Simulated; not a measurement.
# Tc of Au-Os-Os-Au stack of (111) layers from its phonons

Aim: the phonon-mediated transition temperature of Au-Os-Os-Au stack of (111) layers at ambient pressure, over a range of μ*. The cell shown first is a relaxed one, from steps not shown here.

Program: an electronic-structure code. Level of theory: DFT PBEsol, scalar-relativistic, plane waves, PAW; PAW set soft_1. Results are calculated unless marked as measured.

Report form: the programs' logs are mostly left out.

### 1. The cell after earlier relaxation steps

The cell holds 4 atoms: 2 Au and 2 Os. Its edges and angles: a = 2.738 Å, b = 2.738 Å, c = 37.074 Å, α = 90.0°, β = 90.0°, γ = 120.0°. Vacuum lies along c.

### 2. Coupling and resistivity: q 3×3×1, k 9×9×1, scattering 18×18×1

The run that gives the couplings also evaluates McMillan's and Allen and Dynes's formulas and, where asked, the Eliashberg equations, over a range of μ*.

The input, input.yaml:

```yaml
crystal:
  lattice:
    - [2.7382497625, 0.0, 0.0]
    - [-1.3691248813, 2.3713938562, 0.0]
    - [0.0, 0.0, 37.0736010072]
  atoms:
    - { symbol: Au, position: [0.0, 0.0, 0.1446010215] }
    - { symbol: Os, position: [0.3333333333, 0.6666666667, 0.2109524776] }
    - { symbol: Os, position: [0.6666666667, 0.3333333333, 0.2647714748] }
    - { symbol: Au, position: [0.0, 0.0, 0.3311229309] }
  periodic: [true, true, false]
kpoints:
  mp_grid: { grid: [9, 9, 1] }
hamiltonian:
  xc: pbesol
  pseudopotentials: { kind: paw, paw: { folder: soft_1 }, xc_functional: pbe }
scf:
  occupations: { method: methfessel_paxton, width: 0.2 }
output:
  eigenvalues: true
phonons:
  method: dfpt
  qmesh: [3, 3, 1]
  temperatures: { t_max: 1000, t_step: 50 }
  qpath:
    path:
      - [0.0, 0.0, 0.0]
      - [0.5, 0.0, 0.0]
      - [0.33333333, 0.33333333, 0.0]
      - [0.0, 0.0, 0.0]
    npoints: 10
  electrical_resistivity:
    mesh: [18, 18, 1]
    temperatures: [20.0, 50.0, 77.0, 100.0, 150.0, 200.0, 300.0, 400.0, 600.0, 800.0]
  superconductivity: { mesh: [18, 18, 1] }
```

Run with:

```console
$ dft run input.yaml --threads 4 --pin off --max-ram 12288MiB --backend cpu --events-out ev --progress --plain --runs-dir out
```

Wall time 8 min (4 threads of Arm Neoverse V1, shared host); peak memory 2.7 GiB; 31 min of CPU time.

This step gave:

| Property | Result |
| --- | --- |
| metallic on mesh | yes |
| gap on the k-mesh | 0 eV |
| zero point energy | 0.09486 eV/cell |
| share of imaginary modes in the plain interpolation between solved wavevectors | 0 |
| highest frequency, solved or plainly interpolated | 241.6 cm⁻¹ |
| cell height | 37.07 Å |
| sheet resistance 300K | 66.16 Ω/square, mean in the plane |
| resistivity at 300 K | 24.53 μΩ cm, mean of the axes, of the whole cell with its vacuum |
| coupling constant λ | 0.326 |
| density of states at the Fermi level | 1.073 states/eV a spin and cell |
| log mean phonon energy ħω_log | 14.96 meV |
| transport coupling constant λ_tr | 0.3623, 0.3623, 0 (xx, yy, zz) |
| Drude plasma energy | 4.032, 4.032, 0 eV (xx, yy, zz), of the whole cell with its vacuum |
| second-moment phonon energy ħω₂ | 17.03 meV |

An empty cell: under 1 mK by a formula, or no transition down to the floor of the Eliashberg search. Transition temperatures:

```csv
μ*,McMillan Tc (K),Allen–Dynes Tc (K),isotropic Fermi-surface Tc (K),isotropic full bandwidth Tc (K),anisotropic Fermi-surface Tc (K),anisotropic full bandwidth Tc (K),anisotropic narrow window Tc (K)
0.08,0.358,0.363,0.331,0.324,1.07,1.01,1.03
0.1,0.178,0.18,0.159,0.161,0.791,0.743,0.757
0.12,0.0732,0.074,-,-,0.581,0.549,0.558
0.13,0.0428,0.0432,-,-,0.499,0.475,0.48
0.14,0.023,0.0232,-,-,0.43,0.412,0.415
0.16,0.00478,0.00482,-,-,0.323,0.314,0.314
0.2,-,-,-,-,0.194,0.195,0.192
```

### 3. Electron–phonon run: scattering mesh 24×24×1

The next rung changes the scattering mesh, which samples the Fermi surface.

input.yaml: that of step 2 with these lines changed.

```diff
@@ -32,4 +32,4 @@
   electrical_resistivity:
-    mesh: [18, 18, 1]
+    mesh: [24, 24, 1]
     temperatures: [20.0, 50.0, 77.0, 100.0, 150.0, 200.0, 300.0, 400.0, 600.0, 800.0]
-  superconductivity: { mesh: [18, 18, 1] }
+  superconductivity: { mesh: [24, 24, 1] }
```

Run time: 8 min. Hardware: 4 threads; peak memory 2.7 GiB; 31 min of CPU time.

This step gave:

```
sheet resistance 300K                : 62.29 Ω/square, mean in the plane
resistivity at 300 K                 : 23.09 μΩ cm, mean of the axes, of the whole cell with its vacuum
coupling constant λ                  : 0.3221
density of states at the Fermi level : 1.112 states/eV a spin and cell
log mean phonon energy ħω_log        : 14.75 meV
transport coupling constant λ_tr     : 0.3475, 0.3475, 0 (xx, yy, zz)
Drude plasma energy                  : 4.171, 4.171, 0 eV (xx, yy, zz), of the whole cell with its vacuum
second-moment phonon energy ħω₂      : 16.9 meV
```

An empty cell: under 1 mK by a formula, or no transition down to the floor of the Eliashberg search. Transition temperatures:

```csv
μ*,McMillan Tc (K),Allen–Dynes Tc (K),isotropic Fermi-surface Tc (K),isotropic full bandwidth Tc (K),anisotropic Fermi-surface Tc (K),anisotropic full bandwidth Tc (K),anisotropic narrow window Tc (K)
0.08,0.326,0.33,0.3,0.294,0.866,0.81,0.824
0.1,0.159,0.16,0.142,0.144,0.613,0.568,0.579
0.12,0.0635,0.0641,-,-,0.432,0.401,0.407
0.13,0.0364,0.0367,-,-,0.364,0.338,0.343
0.14,0.0191,0.0193,-,-,0.307,0.287,0.29
0.16,0.00369,0.00372,-,-,0.222,0.21,0.211
0.2,-,-,-,-,0.127,0.122,0.122
```

Between step 2 and this run (scattering mesh 24×24×1) the value for the log mean phonon energy ħω_log moves from 15.0 meV to 14.8 meV.

### 4. Electron–phonon run: q 3×3×1, k 12×12×1, scattering 18×18×1

The next rung changes the k mesh of the density and its response; the scattering mesh, which samples the Fermi surface.

input.yaml: that of step 3 with these lines changed.

```diff
@@ -12,3 +12,3 @@
 kpoints:
-  mp_grid: { grid: [9, 9, 1] }
+  mp_grid: { grid: [12, 12, 1] }
 hamiltonian:
@@ -32,4 +32,4 @@
   electrical_resistivity:
-    mesh: [24, 24, 1]
+    mesh: [18, 18, 1]
     temperatures: [20.0, 50.0, 77.0, 100.0, 150.0, 200.0, 300.0, 400.0, 600.0, 800.0]
-  superconductivity: { mesh: [24, 24, 1] }
+  superconductivity: { mesh: [18, 18, 1] }
```

The mesh is denser.

The job ended after 12 min (4 threads; peak memory 2.7 GiB; 46 min of CPU time).

Numbers from this step:

| Property | Result |
| --- | --- |
| zero point energy | 0.09646 eV/cell |
| highest frequency, solved or plainly interpolated | 233.9 cm⁻¹ |
| sheet resistance 300K | 63.76 Ω/square, mean in the plane |
| resistivity at 300 K | 23.64 μΩ cm, mean of the axes, of the whole cell with its vacuum |
| coupling constant λ | 0.343 |
| density of states at the Fermi level | 1.088 states/eV a spin and cell |
| log mean phonon energy ħω_log | 14.87 meV |
| transport coupling constant λ_tr | 0.3754, 0.3754, 0 (xx, yy, zz) |
| Drude plasma energy | 4.011, 4.011, 0 eV (xx, yy, zz), of the whole cell with its vacuum |
| second-moment phonon energy ħω₂ | 17.01 meV |

An empty cell: under 1 mK by a formula, or no transition down to the floor of the Eliashberg search. Transition temperatures:

```csv
μ*,McMillan Tc (K),Allen–Dynes Tc (K),isotropic Fermi-surface Tc (K),isotropic full bandwidth Tc (K),anisotropic Fermi-surface Tc (K),anisotropic full bandwidth Tc (K),anisotropic narrow window Tc (K)
0.08,0.492,0.498,0.453,0.442,1.17,1.15,1.17
0.1,0.264,0.268,0.236,0.236,0.852,0.842,0.851
0.12,0.122,0.123,0.107,0.112,0.612,0.615,0.614
0.13,0.0768,0.0776,-,-,0.519,0.525,0.52
0.14,0.0453,0.0458,-,-,0.439,0.449,0.442
0.16,0.0122,0.0123,-,-,0.317,0.33,0.32
0.2,-,-,-,-,0.174,0.187,0.176
```

The Eliashberg function α²F has structure finer than the step of the table below, so its rows give means over 1 meV, whole bins alone (the curve runs from 0.118 to 30.1 meV). Peaks (meV: height): α²F 8.6: 0.306, 15.2: 0.459, 18.8: 0.497, 24.4: 0.465, 26.3: 0.0972; α²F tr 8.6: 0.287, 15.2: 0.671, 18.8: 0.604, 24.4: 0.623, 26.3: 0.136.

Eliashberg function α²F against phonon energy; means over each step:

```csv
phonon energy (meV),α²F,α²F tr
1,1.2e-4,2.0e-5
2,7.1e-4,2.4e-4
3,0.00200,5.7e-4
4,0.00434,0.00134
5,0.00696,0.00284
6,0.0123,0.00626
7,0.0239,0.0140
8,0.112,0.0926
9,0.0989,0.0881
10,0.0174,0.0109
11,0.0257,0.0201
12,0.0531,0.0511
13,0.119,0.129
14,0.142,0.173
15,0.245,0.347
16,0.148,0.208
17,0.120,0.143
18,0.325,0.364
19,0.373,0.448
20,0.191,0.220
21,0.0843,0.0804
22,0.0659,0.0696
23,0.0444,0.0391
24,0.159,0.189
25,0.148,0.193
26,0.0721,0.102
27,0.0528,0.0644
28,0.0374,0.0415
29,0.0272,0.0230
```

The Eliashberg function α²F has structure finer than the step of the table below, so its rows give means over 1 meV, whole bins alone (the curve runs from 0.118 to 30.1 meV). Peaks (meV: height): α²F 8.6: 0.306, 15.2: 0.459, 18.8: 0.497, 24.4: 0.465, 26.3: 0.0972; Au 8.6: 0.295, 15.2: 0.0535, 24.4: 0.0494; Os 15.2: 0.406, 18.8: 0.456, 24.7: 0.418, 26.3: 0.0935.

Table of Eliashberg function α²F by phonon energy; means over each step:

```csv
phonon energy (meV),α²F,Au,Os
1,1.2e-4,6.6e-5,6.6e-5
2,7.1e-4,4.1e-4,3.1e-4
3,0.00200,0.00117,8.2e-4
4,0.00434,0.00283,0.00152
5,0.00696,0.00474,0.00223
6,0.0123,0.00829,0.00399
7,0.0239,0.0176,0.00635
8,0.112,0.103,0.00970
9,0.0989,0.0918,0.00711
10,0.0174,0.00922,0.00813
11,0.0257,0.0124,0.0133
12,0.0531,0.0245,0.0286
13,0.119,0.0261,0.0932
14,0.142,0.0277,0.115
15,0.245,0.0368,0.208
16,0.148,0.0327,0.116
17,0.120,0.0259,0.0938
18,0.325,0.0330,0.292
19,0.373,0.0322,0.341
20,0.191,0.0252,0.165
21,0.0843,0.0403,0.0440
22,0.0659,0.0353,0.0306
23,0.0444,0.0125,0.0319
24,0.159,0.0136,0.146
25,0.148,0.0121,0.136
26,0.0721,0.00179,0.0703
27,0.0528,0.00116,0.0517
28,0.0374,4.8e-4,0.0370
29,0.0272,2.3e-4,0.0270
```

Anisotropic full-bandwidth solution, weighted at the Fermi level. Gaps:

```csv
mu*,T (K),mean gap (meV),5 % (meV),95 % (meV),mean Z
0.1,0.211,0.0821,0.0226,0.164,1.36
0.1,0.421,0.0748,0.0194,0.151,1.36
0.1,0.632,0.0582,0.0142,0.119,1.36
0.1,0.758,0.0387,0.00917,0.0797,1.36
0.13,0.131,0.0444,0.00455,0.099,1.36
0.13,0.262,0.0406,0.00359,0.0915,1.36
0.13,0.394,0.0318,0.00246,0.0725,1.36
0.13,0.472,0.0212,0.00153,0.0487,1.36
0.16,0.0826,0.0239,-0.00269,0.0606,1.36
0.16,0.165,0.022,-0.00265,0.0564,1.36
0.16,0.248,0.0174,-0.0022,0.0449,1.36
0.16,0.297,0.0117,-0.00151,0.0302,1.36
```

Table of share of the Fermi-level states by lambda of a state:

```csv
lambda of a state,share of the Fermi-level states
0.207,0.0406
0.224,0.0861
0.240,0.103
0.257,0.074
0.274,0.0559
0.290,0.0295
0.307,0.113
0.323,0.119
0.340,0.0562
0.357,0.0067
0.373,8.0e-4
0.390,0.0012
0.406,0.0031
0.423,0
0.440,0.085
0.456,0.0098
0.473,0.0933
0.489,0.0011
0.506,0
0.523,0.0433
0.539,0.0761
0.556,9.0e-4
0.572,0
0.589,6.0e-4
```

Against step 2 (now k-mesh 12×12×1), the log mean phonon energy ħω_log goes from 15.0 to 14.9 meV, the free energy moves by -12.7 meV an atom and the coupling constant λ goes from 0.326 to 0.343.

### 5. Outcome

```
meshes                                 : q 3×3×1, k 12×12×1, scattering 18×18×1
coupling constant λ                    : 0.343
log mean phonon energy ħω_log          : 14.9 meV
Allen–Dynes Tc at μ* = 0.1             : 0.268 K
Allen–Dynes Tc at μ* = 0.13            : 0.0776 K
anisotropic Eliashberg Tc at μ* = 0.1  : 0.842 K
anisotropic Eliashberg Tc at μ* = 0.13 : 0.525 K
```

What this shows: In the last run (PBEsol, q 3×3×1, k 12×12×1, scattering 18×18×1), with λ = 0.34 and ħω_log = 14.9 meV, Tc at μ* = 0.13 is 0.077 K by McMillan's formula, 0.078 K by Allen and Dynes's and 0.53 K by the anisotropic Eliashberg equations. Raising μ* from 0.10 to 0.16 lowers the Allen–Dynes value from 0.27 to 0.012 K. The mean gap at a quarter of Tc gives 2Δ/k_B Tc = 1.96, against 3.53 in weak-coupling theory. The gap spreads from 0.0046 to 0.099 meV over nine tenths of the Fermi surface. By the run's own test the transition temperature is not converged in the fine mesh. The run's transport test calls it not converged in the mesh; ρ(300 K) moves by 9 % in the component that moves most. Over the runs, λ takes the values 0.326, 0.322 and 0.343, in the order shown. No spin–orbit coupling, which matters for Au and Os. The structure is a hand-built model. μ* is a typed number, phonons are harmonic, and spin fluctuations are left out; at μ* = 0.13 McMillan's formula turns 1 % in λ into about 11 % in Tc.

[Logs are printed without paths, hosts, clocks, repeated set-up lines and the standing remarks that a program may print on its own settings, such as how far it seeks lower states.]

[Hosts, paths, dates, database ids (printed as entryN), source tags and the programs' standing remarks are cut or masked in the printed files.]
